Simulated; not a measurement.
## Si on Y(0001): change of the work function

Aim: the work function of Y(0001) at several coverages of Si (hcp site), and the dipole that each adsorbate carries.

Calculated with an electronic-structure code; plane-wave DFT, LDA, built-in PAW, in the first sound run; inputs show where later runs differ.

Most raw output is cut from this account.

**1. Starting point**

The cell holds 4 atoms: 4 Y. Its edges and angles: a = 3.650 Å, b = 3.650 Å, c = 26.601 Å, α = 90.0°, β = 90.0°, γ = 60.0°. Vacuum lies along c.

Structure file:

```xyz
4
Lattice="3.6500 0.0000 0.0000 1.8250 3.1610 0.0000 0.0000 0.0000 26.6012" Properties=species:S:1:pos:R:3
Y     3.6500    2.1073    9.0000
Y     0.0000    0.0000   11.8671
Y     3.6500    2.1073   14.7341
Y     0.0000    0.0000   17.6012
```

**2. The clean slab**

The bare slab comes first, as the zero from which every change is counted. The two lowest layers are held at bulk places and the upper ones relax. The dipole correction removes the false field that a one-sided slab makes across the periodic vacuum, so each face gets a flat vacuum level of its own.

Contents of input.yaml:

```yaml
crystal:
  lattice:
    - [3.65, 0.0, 0.0]
    - [1.825, 3.1609927238, 0.0]
    - [0.0, 0.0, 26.601225]
  atoms:
    - { symbol: "Y", position: [0.6666666667, 0.6666666667, 0.3383302837] }
    - { symbol: "Y", position: [0.0, 0.0, 0.4461100946] }
    - { symbol: "Y", position: [0.6666666667, 0.6666666667, 0.5538899054] }
    - { symbol: "Y", position: [0.0, 0.0, 0.6616697163] }
kpoints:
  mp_grid: { grid: [10, 10, 1] }
hamiltonian:
  xc: lda
scf:
  occupations: { method: fermi_dirac, width: 0.1 }
  convergence: { dr2_threshold: 1.0e-08 }
efield:
  axis: 3
  dipole_correction: true
  ramp_position: 0.97
  ramp_width: 0.06
relax:
  f_tol: 0.02
  max_steps: 60
  constraints: [{ sites: [0, 1] }]
output:
  write_potential: true
  write_density: true
  volumetric_format: npy
```

On the command line:

```sh
$ dft run input.yaml --threads 4 --pin off --max-ram 12288MiB --backend cpu --events-out ev --progress --plain --runs-dir out
```

It took 18 s on 4 threads of Intel Xeon Platinum 8259CL at 2.50GHz (Skylake/Cascade Lake), shared host; peak memory 0.64 GiB; 65 s of CPU time.

Step by step:

| step | energy less that of the first step (eV) | largest force component (eV/Å) |
| --- | --- | --- |
| 1 | 0.0000 | 0.4585 |
| 2 | -0.0579 | 0.1550 |
| 3 | -0.0702 | 0.0353 |
| 4 | -0.0706 | 0.0024 |

Forces are held to the 6 operations that the run works with; a distortion that breaks them can't arise in this run.

The atoms that moved most (Å):

| atom | dx | dy | dz | length |
| --- | --- | --- | --- | --- |
| Y4 | 0.000 | 0.000 | -0.346 | 0.346 |
| Y3 | 0.000 | 0.000 | -0.121 | 0.121 |

The relaxed structure:

```xyz
4
Lattice="3.6500 0.0000 0.0000 1.8250 3.1610 0.0000 0.0000 0.0000 26.6012" Properties=species:S:1:pos:R:3
Y     3.6500    2.1073    9.0000
Y     0.0000    0.0000   11.8671
Y     3.6500    2.1073   14.6131
Y     0.0000    0.0000   17.2550
```

Numbers from this step:

```
energy at zero smearing   : -14980.4744 eV
work function, upper face : 3.528 eV
dipole along the normal   : 4.46e-4 e·Å
```

Running mean over 2.867 Å of the planar mean; the ramp of the sawtooth is left out. Electron's electrostatic potential energy less the Fermi level against z:

z (Å), electron's electrostatic potential energy less the Fermi level (eV) and a bar from the least value:
```
      3.5       3.53 ##############################
      4.0       3.53 ##############################
      4.5       3.52 ##############################
      5.0       3.49 ##############################
      5.5       3.41 ##############################
      6.0       3.19 #############################
      6.5       2.68 ###########################
      7.0       1.33 #######################
      7.5      -1.22 ################
      8.0      -3.90 ########
      8.5      -5.35 ###
      9.0      -5.65 ##
      9.5      -5.54 ###
     10.0      -5.38 ###
     10.5      -5.27 ###
     11.0      -5.23 ####
     11.5      -5.25 ####
     12.0      -5.35 ###
     12.5      -5.60 ##
     13.0      -5.90 ##
     13.5      -5.85 ##
     14.0      -5.50 ###
     14.5      -5.30 ###
     15.0      -5.48 ###
     15.5      -6.09 #
     16.0      -6.42 
     16.5      -6.16 #
     17.0      -5.78 ##
     17.5      -5.57 ###
     18.0      -4.79 #####
     18.5      -2.65 ###########
     19.0       0.14 ####################
     19.5       2.15 ##########################
     20.0       2.97 ############################
     20.5       3.31 #############################
     21.0       3.45 ##############################
     21.5       3.50 ##############################
     22.0       3.52 ##############################
     22.5       3.52 ##############################
     23.0       3.53 ##############################
```

The relaxation took 4 steps and lowered the energy by 0.071 eV; the largest force on the free atoms ends at 0.0024 eV/Å.

The work function of the upper face is 3.53 eV.

**3. Adsorbate added, k-mesh 4×4×1, coverage 0.111 ML**

System of this step: Si/Y(0001). The cell holds 37 atoms: 36 Y and 1 Si. Its edges and angles: a = 10.950 Å, b = 10.950 Å, c = 28.610 Å, α = 90.0°, β = 90.0°, γ = 60.0°. Vacuum lies along c.

The clean slab as it ended is repeated in the plane and the adsorbate is set on one face; the cell's size fixes the coverage, and the k-mesh shrinks with it to keep the sampling density about even. Adsorbate and upper layers relax, since the dipole depends on the height.

Contents of input.yaml:

```yaml
crystal:
  lattice:
    - [10.95, 0.0, 0.0]
    - [5.475, 9.4829781714, 0.0]
    - [0.0, 0.0, 28.6103783324]
  atoms:
    - { symbol: "Y", position: [0.2222222222, 0.2222222222, 0.3145711635] }
    - { symbol: "Y", position: [0.0, 0.0, 0.4147821767] }
    - { symbol: "Y", position: [0.2222222222, 0.2222222222, 0.5107625594] }
    - { symbol: "Y", position: [0.0, 0.0, 0.603101936] }
    - { symbol: "Y", position: [0.2222222222, 0.5555555556, 0.3145711635] }
    - { symbol: "Y", position: [0.0, 0.3333333333, 0.4147821767] }
    - { symbol: "Y", position: [0.2222222222, 0.5555555556, 0.5107625594] }
    - { symbol: "Y", position: [0.0, 0.3333333333, 0.603101936] }
    - { symbol: "Y", position: [0.2222222222, 0.8888888889, 0.3145711635] }
    - { symbol: "Y", position: [0.0, 0.6666666667, 0.4147821767] }
    - { symbol: "Y", position: [0.2222222222, 0.8888888889, 0.5107625594] }
    - { symbol: "Y", position: [0.0, 0.6666666667, 0.603101936] }
    - { symbol: "Y", position: [0.5555555556, 0.2222222222, 0.3145711635] }
    - { symbol: "Y", position: [0.3333333333, 0.0, 0.4147821767] }
    - { symbol: "Y", position: [0.5555555556, 0.2222222222, 0.5107625594] }
    - { symbol: "Y", position: [0.3333333333, 0.0, 0.603101936] }
    - { symbol: "Y", position: [0.5555555556, 0.5555555556, 0.3145711635] }
    - { symbol: "Y", position: [0.3333333333, 0.3333333333, 0.4147821767] }
    - { symbol: "Y", position: [0.5555555556, 0.5555555556, 0.5107625594] }
    - { symbol: "Y", position: [0.3333333333, 0.3333333333, 0.603101936] }
    - { symbol: "Y", position: [0.5555555556, 0.8888888889, 0.3145711635] }
    - { symbol: "Y", position: [0.3333333333, 0.6666666667, 0.4147821767] }
    - { symbol: "Y", position: [0.5555555556, 0.8888888889, 0.5107625594] }
    - { symbol: "Y", position: [0.3333333333, 0.6666666667, 0.603101936] }
    - { symbol: "Y", position: [0.8888888889, 0.2222222222, 0.3145711635] }
    - { symbol: "Y", position: [0.6666666667, 0.0, 0.4147821767] }
    - { symbol: "Y", position: [0.8888888889, 0.2222222222, 0.5107625594] }
    - { symbol: "Y", position: [0.6666666667, 0.0, 0.603101936] }
    - { symbol: "Y", position: [0.8888888889, 0.5555555556, 0.3145711635] }
    - { symbol: "Y", position: [0.6666666667, 0.3333333333, 0.4147821767] }
    - { symbol: "Y", position: [0.8888888889, 0.5555555556, 0.5107625594] }
    - { symbol: "Y", position: [0.6666666667, 0.3333333333, 0.603101936] }
    - { symbol: "Y", position: [0.8888888889, 0.8888888889, 0.3145711635] }
    - { symbol: "Y", position: [0.6666666667, 0.6666666667, 0.4147821767] }
    - { symbol: "Y", position: [0.8888888889, 0.8888888889, 0.5107625594] }
    - { symbol: "Y", position: [0.6666666667, 0.6666666667, 0.603101936] }
    - { symbol: Si, position: [0.2222222222, 0.2222222222, 0.6854288365] }
kpoints:
  mp_grid: { grid: [4, 4, 1] }
hamiltonian:
  xc: lda
scf:
  occupations: { method: fermi_dirac, width: 0.1 }
  convergence: { dr2_threshold: 1.0e-08 }
efield:
  axis: 3
  dipole_correction: true
  ramp_position: 0.97
  ramp_width: 0.06
relax:
  f_tol: 0.02
  max_steps: 60
  constraints:
    - { sites: [0, 1, 4, 5, 8, 9, 12, 13, 16, 17, 20, 21, 24, 25, 28, 29, 32, 33] }
output:
  bader: true
  write_potential: true
  write_density: true
  volumetric_format: npy
```

Wall time 36 min (4 threads); peak memory 11 GiB.

Step by step:

| step | energy less that of the first step (eV) | largest force component (eV/Å) |
| --- | --- | --- |
| 1 | 0.0000 | 2.0913 |
| 2 | -0.5124 | 1.5940 |
| 3 | -0.7766 | 0.5830 |
| 4 | -0.8550 | 0.0981 |
| 5 | -0.8767 | 0.0866 |
| 6 | -0.8773 | 0.1230 |
| 7 | -0.8913 | 0.0307 |
| 8 | -0.8946 | 0.0376 |
| 9 | -0.9003 | 0.0491 |
| 10 | -0.9030 | 0.0489 |
| 11 | -0.9047 | 0.0242 |
| 12 | -0.9054 | 0.0084 |

Forces are held to the 6 operations that the run works with; a distortion that breaks them can't arise in this run.

The atoms that moved most (Å):

| atom | dx | dy | dz | length |
| --- | --- | --- | --- | --- |
| Si37 | 0.000 | 0.000 | -1.093 | 1.093 |
| Y20 | 0.209 | 0.121 | -0.066 | 0.250 |
| Y16 | 0.000 | -0.241 | -0.066 | 0.250 |
| Y8 | -0.209 | 0.121 | -0.066 | 0.250 |
| Y4 | 0.136 | 0.079 | 0.068 | 0.171 |
| Y28 | -0.136 | 0.079 | 0.068 | 0.171 |
| Y12 | 0.000 | -0.157 | 0.068 | 0.171 |
| Y3 | 0.000 | 0.000 | 0.141 | 0.141 |

The relaxed structure:

```xyz
37
Lattice="10.9500 0.0000 0.0000 5.4750 9.4830 0.0000 0.0000 0.0000 28.6104" Properties=species:S:1:pos:R:3
Y     3.6500    2.1073    9.0000
Y     0.0000    0.0000   11.8671
Y     3.6500    2.1073   14.7546
Y     0.1363    0.0787   17.3231
Y     5.4750    5.2683    9.0000
Y     1.8250    3.1610   11.8671
Y     5.4587    5.2995   14.5692
Y     1.6161    3.2816   17.1893
Y     7.3000    8.4293    9.0000
Y     3.6500    6.3220   11.8671
Y     7.2649    8.4278   14.5692
Y     3.6500    6.1646   17.3231
Y     7.3000    2.1073    9.0000
Y     3.6500    0.0000   11.8671
Y     7.3188    2.0777   14.5692
Y     3.6500   -0.2412   17.1893
Y     9.1250    5.2683    9.0000
Y     5.4750    3.1610   11.8671
Y     9.1250    5.2683   14.6505
Y     5.6839    3.2816   17.1893
Y    10.9500    8.4293    9.0000
Y     7.3000    6.3220   11.8671
Y    10.9851    8.4278   14.5692
Y     7.2459    6.3532   17.2500
Y    10.9500    2.1073    9.0000
Y     7.3000    0.0000   11.8671
Y    10.9312    2.0777   14.5692
Y     7.1637    0.0787   17.3231
Y    12.7750    5.2683    9.0000
Y     9.1250    3.1610   11.8671
Y    12.7913    5.2995   14.5692
Y     9.1250    3.0985   17.2500
Y    14.6000    8.4293    9.0000
Y    10.9500    6.3220   11.8671
Y    14.6000    8.4293   14.7133
Y    11.0041    6.3532   17.2500
Si    3.6500    2.1073   18.5173
```

This step gave:

* energy at zero smearing: -135433.0969 eV
* work function, upper face: 3.854 eV
* work function, lower face: 3.536 eV
* dipole along the normal: -0.1829 e·Å
* step between the vacuum levels: 0.3187 eV

Running mean over 2.867 Å of the planar mean; the ramp of the sawtooth is left out. Electron's electrostatic potential energy less the Fermi level against z:

| z (Å) | electron's electrostatic potential energy less the Fermi level (eV) |
| --- | --- |
| 4 | 3.53 |
| 5 | 3.49 |
| 6 | 3.20 |
| 7 | 1.35 |
| 8 | -3.89 |
| 9 | -5.64 |
| 10 | -5.38 |
| 11 | -5.23 |
| 12 | -5.35 |
| 13 | -5.89 |
| 14 | -5.49 |
| 15 | -5.50 |
| 16 | -6.40 |
| 17 | -5.87 |
| 18 | -5.06 |
| 19 | -0.115 |
| 20 | 3.01 |
| 21 | 3.75 |
| 22 | 3.84 |
| 23 | 3.85 |
| 24 | 3.85 |
| 25 | 3.85 |

The relaxation took 12 steps and lowered the energy by 0.91 eV; the largest force on the free atoms ends at 0.0084 eV/Å.

The covered face has 3.85 eV, +0.33 eV against the clean one; the bare back face has moved by +0.00 eV, a measure of how thin the slab is.

**4. The covered slab, k-mesh 5×5×1, coverage 0.25 ML**

System of this step: Si/Y(0001). The cell holds 17 atoms: 16 Y and 1 Si. Cell: a = 7.300 Å, b = 7.300 Å, c = 28.610 Å, α = 90.0°, β = 90.0°, γ = 60.0°. Vacuum lies along c.

Another coverage, to see how the dipoles act on each other as their distance changes.

Contents of input.yaml:

```yaml
crystal:
  lattice:
    - [7.3, 0.0, 0.0]
    - [3.65, 6.3219854476, 0.0]
    - [0.0, 0.0, 28.6103783324]
  atoms:
    - { symbol: "Y", position: [0.3333333333, 0.3333333333, 0.3145711635] }
    - { symbol: "Y", position: [0.0, 0.0, 0.4147821767] }
    - { symbol: "Y", position: [0.3333333333, 0.3333333333, 0.5107625594] }
    - { symbol: "Y", position: [0.0, 0.0, 0.603101936] }
    - { symbol: "Y", position: [0.3333333333, 0.8333333333, 0.3145711635] }
    - { symbol: "Y", position: [0.0, 0.5, 0.4147821767] }
    - { symbol: "Y", position: [0.3333333333, 0.8333333333, 0.5107625594] }
    - { symbol: "Y", position: [0.0, 0.5, 0.603101936] }
    - { symbol: "Y", position: [0.8333333333, 0.3333333333, 0.3145711635] }
    - { symbol: "Y", position: [0.5, 0.0, 0.4147821767] }
    - { symbol: "Y", position: [0.8333333333, 0.3333333333, 0.5107625594] }
    - { symbol: "Y", position: [0.5, 0.0, 0.603101936] }
    - { symbol: "Y", position: [0.8333333333, 0.8333333333, 0.3145711635] }
    - { symbol: "Y", position: [0.5, 0.5, 0.4147821767] }
    - { symbol: "Y", position: [0.8333333333, 0.8333333333, 0.5107625594] }
    - { symbol: "Y", position: [0.5, 0.5, 0.603101936] }
    - { symbol: Si, position: [0.3333333333, 0.3333333333, 0.6854288365] }
kpoints:
  mp_grid: { grid: [5, 5, 1] }
hamiltonian:
  xc: lda
scf:
  occupations: { method: fermi_dirac, width: 0.1 }
  convergence: { dr2_threshold: 1.0e-08 }
efield:
  axis: 3
  dipole_correction: true
  ramp_position: 0.97
  ramp_width: 0.06
relax:
  f_tol: 0.02
  max_steps: 60
  constraints: [{ sites: [0, 1, 4, 5, 8, 9, 12, 13] }]
output:
  bader: true
  dos: { projected: true, e_range: [-8, 4] }
  write_potential: true
  write_density: true
  volumetric_format: npy
  elf: true
```

Elapsed: 4.7 min, on 4 threads; peak memory 3.1 GiB; 15 min of CPU time.

Step by step:

| step | energy less that of the first step (eV) | largest force component (eV/Å) |
| --- | --- | --- |
| 1 | 0.0000 | 2.0729 |
| 2 | -0.5824 | 1.5912 |
| 3 | -0.8665 | 0.4852 |
| 4 | -0.9390 | 0.0580 |
| 5 | -0.9417 | 0.0229 |
| 6 | -0.9418 | 0.0176 |

Forces are held to the 6 operations that the run works with; a distortion that breaks them can't arise in this run.

The atoms that moved most (Å):

| atom | dx | dy | dz | length |
| --- | --- | --- | --- | --- |
| Si17 | 0.000 | 0.000 | -0.617 | 0.617 |
| Y4 | 0.000 | 0.000 | 0.194 | 0.194 |
| Y3 | 0.000 | 0.000 | -0.114 | 0.114 |
| Y15 | 0.040 | 0.023 | 0.022 | 0.051 |
| Y11 | 0.000 | -0.046 | 0.022 | 0.051 |
| Y7 | -0.040 | 0.023 | 0.022 | 0.051 |
| Y8 | 0.040 | -0.023 | -0.017 | 0.049 |
| Y12 | 0.000 | 0.046 | -0.017 | 0.049 |

Final coordinates:

```
Y Si
1.0
     7.30000    0.00000    0.00000
     3.65000    6.32199    0.00000
     0.00000    0.00000   28.61038
Y Si
16 1
Direct
  0.33333 0.33333 0.31457
  0.00000 0.00000 0.41478
  0.33333 0.33333 0.50677
  0.00000 0.00000 0.60988
  0.33333 0.83333 0.31457
  0.00000 0.50000 0.41478
  0.32607 0.83696 0.51153
  0.00727 0.49637 0.60250
  0.83333 0.33333 0.31457
  0.50000 0.00000 0.41478
  0.83696 0.32607 0.51153
  0.49637 0.00727 0.60250
  0.83333 0.83333 0.31457
  0.50000 0.50000 0.41478
  0.83696 0.83696 0.51153
  0.49637 0.49637 0.60250
  0.33333 0.33333 0.66385
```

This step gave:

```yaml
energy_at_zero_smearing: -60530.6276 eV
work_function_upper_face: 4.528 eV
work_function_lower_face: 3.539 eV
dipole_along_the_normal: -0.2522 e·Å
step_between_the_vacuum_levels: 0.9887 eV
```

The density of states has structure finer than the step of the table below, so its rows give means over 0.25 eV, whole bins alone (the curve runs from -8 to 0.78 eV). Peaks (eV: height): -0.750: 36.8, -0.330: 46.0, -0.210: 64.9, -0.120: 53.6, 0.060: 49.0, 0.120: 51.0, 0.540: 35.1.

Density of states against energy, zero at the Fermi level; means over each step:

| energy (eV) | density of states (states/eV a cell) |
| --- | --- |
| -6.75 | 0 |
| -6.50 | 5.83 |
| -6.25 | 1.27 |
| -6.00 | 0 |
| -5.75 | 0 |
| -5.50 | 0 |
| -5.25 | 0 |
| -5.00 | 0 |
| -4.75 | 0 |
| -4.50 | 0 |
| -4.25 | 0.970 |
| -4.00 | 1.45 |
| -3.75 | 1.69 |
| -3.50 | 2.98 |
| -3.25 | 3.22 |
| -3.00 | 5.61 |
| -2.75 | 1.61 |
| -2.50 | 7.15 |
| -2.25 | 8.31 |
| -2.00 | 6.52 |
| -1.75 | 18.4 |
| -1.50 | 14.5 |
| -1.25 | 19.5 |
| -1.00 | 21.5 |
| -0.75 | 20.0 |
| -0.50 | 22.0 |
| -0.25 | 30.2 |
| 0.00 | 37.3 |
| 0.25 | 24.5 |
| 0.50 | 24.0 |

Projected DOS per atom over height of the atomic layer and energy from the Fermi level. Layers: Y4 Y4 Y4 Y4 Si from below.

Ten even steps from '0' (0.00 states/eV) to '9' (2.64 states/eV), each cell a mean:
```
83331
95563
87654
33456
34435
33335
22333
12111
11010
10100
00000
00000
00000
00000
00000
00000
00000
00007
00005
00000
00000
00000
```
Columns: height of the atomic layer (Å) from 9 to 19.0 (not evenly spaced); rows upwards: energy from the Fermi level (eV) from -7.96 to 0.745.

ELF in the ca plane at fractional y = 0.326, with atoms of Y and Si within 0.2 Å of it. It is the smooth field of the valence electrons, not physical close to the nuclei.

Ten even steps from '0' (0.00) to '9' (0.87), each cell a mean:
```
23321123312576312322111221100000000000000000
13554455325999832465544321000000000000000000
13677776338968952588876431000000000000000000
13677776328968952588876431000000000000000000
13554455325999732455444321100000000000000000
23321123312566312322111221100000000000000000
33211112332111123211111123221000000000000000
53112211354222443113211245543210000000000000
53112211343222453113212578765321000000000000
33211112321111233111124799987531000000000000
23322223213665213221247899998642100000000000
13555555227999622444678767999752100000000000
13688886249869832567888446899753100000000000
13688886249869832567888446899753100000000000
13555555227999622444578767999752100000000000
23322223213665213211247899998642100000000000
33111112321111233111124799987531000000000000
53112211343222453113212478765321000000000000
53112211344222443113211245543210000000000000
33211112332111123211111123221000000000000000
```
Columns run along c (16.0 Å, from fractional 0.36 to 0.92 of the cell), rows up along a (7.3 Å). Atoms in or near the plane, at fractional coordinates: Y at (0.51, 0.33), Y at (0.51, 0.84), Si at (0.66, 0.33).

Valence density in the ca plane at fractional y = 0.326, with atoms of Y and Si within 0.2 Å of it. It is the smooth field of the valence electrons, not physical close to the nuclei.

Ten steps, logarithmic in the rise over the least value, from '0' (0.0 e/Å³) to '9' (3.6 e/Å³), each cell a mean:
```
32233332234676533333322110000000000000000000
32223332346899753333222110000000000000000000
43233333347999863333222110000000000000000000
43223333347999863333222110000000000000000000
32223332346899753333222110000000000000000000
32233332234666533333322110000000000000000000
22233433223333332334332111000000000000000000
22334443222222222344443221100000000000000000
22334443222222222344443332210000000000000000
22233433223343322334444443321000000000000000
32233333335676432333344554432100000000000000
32233333347998643333445555442100000000000000
43233333358999853333445433443100000000000000
43233333358999853333445433443100000000000000
32233333347998643333345555442100000000000000
32233333335666432333344554432100000000000000
22233433223343322334444443321000000000000000
22334443222222222344443322210000000000000000
22334443222222222344443221100000000000000000
22233433223333332334432111000000000000000000
```
Columns run along c (16.0 Å, from fractional 0.36 to 0.92 of the cell), rows up along a (7.3 Å). Atoms in or near the plane, at fractional coordinates: Y at (0.51, 0.33), Y at (0.51, 0.84), Si at (0.66, 0.33).

Electrostatic potential energy in the ca plane at fractional y = 0.326, with atoms of Y and Si within 0.2 Å of it. With pseudopotentials it is smooth inside the atoms' cores, unlike the true potential.

Values in eV, 11 rows by 16 columns, each cell a mean:
```
  2   2   2  -3 -29 -10   2   1   3   5   6   6   6   6   6   6
  0   4   4 -12 -46 -24   3   3   4   5   5   6   6   6   6   6
  1   3   3  -6 -39 -16   2   2   4   5   5   6   6   6   6   6
  3  -2   0   1  -5   0   0  -3   2   5   6   6   6   6   6   6
  3  -5  -3   3   2   3  -2  -7   2   5   6   6   6   6   6   6
  2  -1   0  -1 -10  -1   0  -2  -2  -1   5   6   6   6   6   6
  1   4   3 -14 -43 -14   3   2 -25 -27   3   6   6   6   6   6
  0   4   3 -17 -46 -17   3   3 -31 -33   3   6   6   6   6   6
  2   1   1  -4 -21  -3   1   0  -6  -6   5   6   6   6   6   6
  3  -4  -2   2   1   3  -2  -6   2   5   6   6   6   6   6   6
  3  -4  -2   2  -1   2  -1  -5   2   5   6   6   6   6   6   6
```
Columns run along c (16.0 Å, from fractional 0.36 to 0.92 of the cell; values clipped at the 3rd and 97th percentile), rows up along a (7.3 Å). Atoms in or near the plane, at fractional coordinates: Y at (0.51, 0.33), Y at (0.51, 0.84), Si at (0.66, 0.33).

The relaxation took 6 steps and lowered the energy by 0.94 eV; the largest force on the free atoms ends at 0.018 eV/Å.

By hand: a sheet of dipoles makes a step −p/(ε₀A) in the electron's potential. With e/ε₀ = 180.95 V·Å, p = -0.2522 e·Å and A = 46.15 Å², that is −180.95 × (-0.2522) / 46.15 = +0.989 eV, and the two vacuum levels of the run differ by +0.989 eV.

The covered face has 4.53 eV, +1.00 eV against the clean one; the bare back face has moved by +0.00 eV, a measure of how thin the slab is.

(Continued in part 2 of 2.)

[Logs are printed without paths, hosts, clocks, repeated set-up lines and the standing remarks that a program may print on its own settings, such as how far it seeks lower states.]

[Hosts, paths, dates, database ids (printed as entryN), source tags and the programs' standing remarks are cut or masked in the printed files.]

[Maps of the electrostatic potential energy from the program leave out the sawtooth potential of an applied field or a dipole correction, so their vacuum need not be flat; planar profiles and work functions include it.]

[The density of states shown here was stored with 400 of the rows of the run's finer table, so its peaks can read low, often by over a quarter, or be missed, and its means over a window can be off by a tenth or more.]
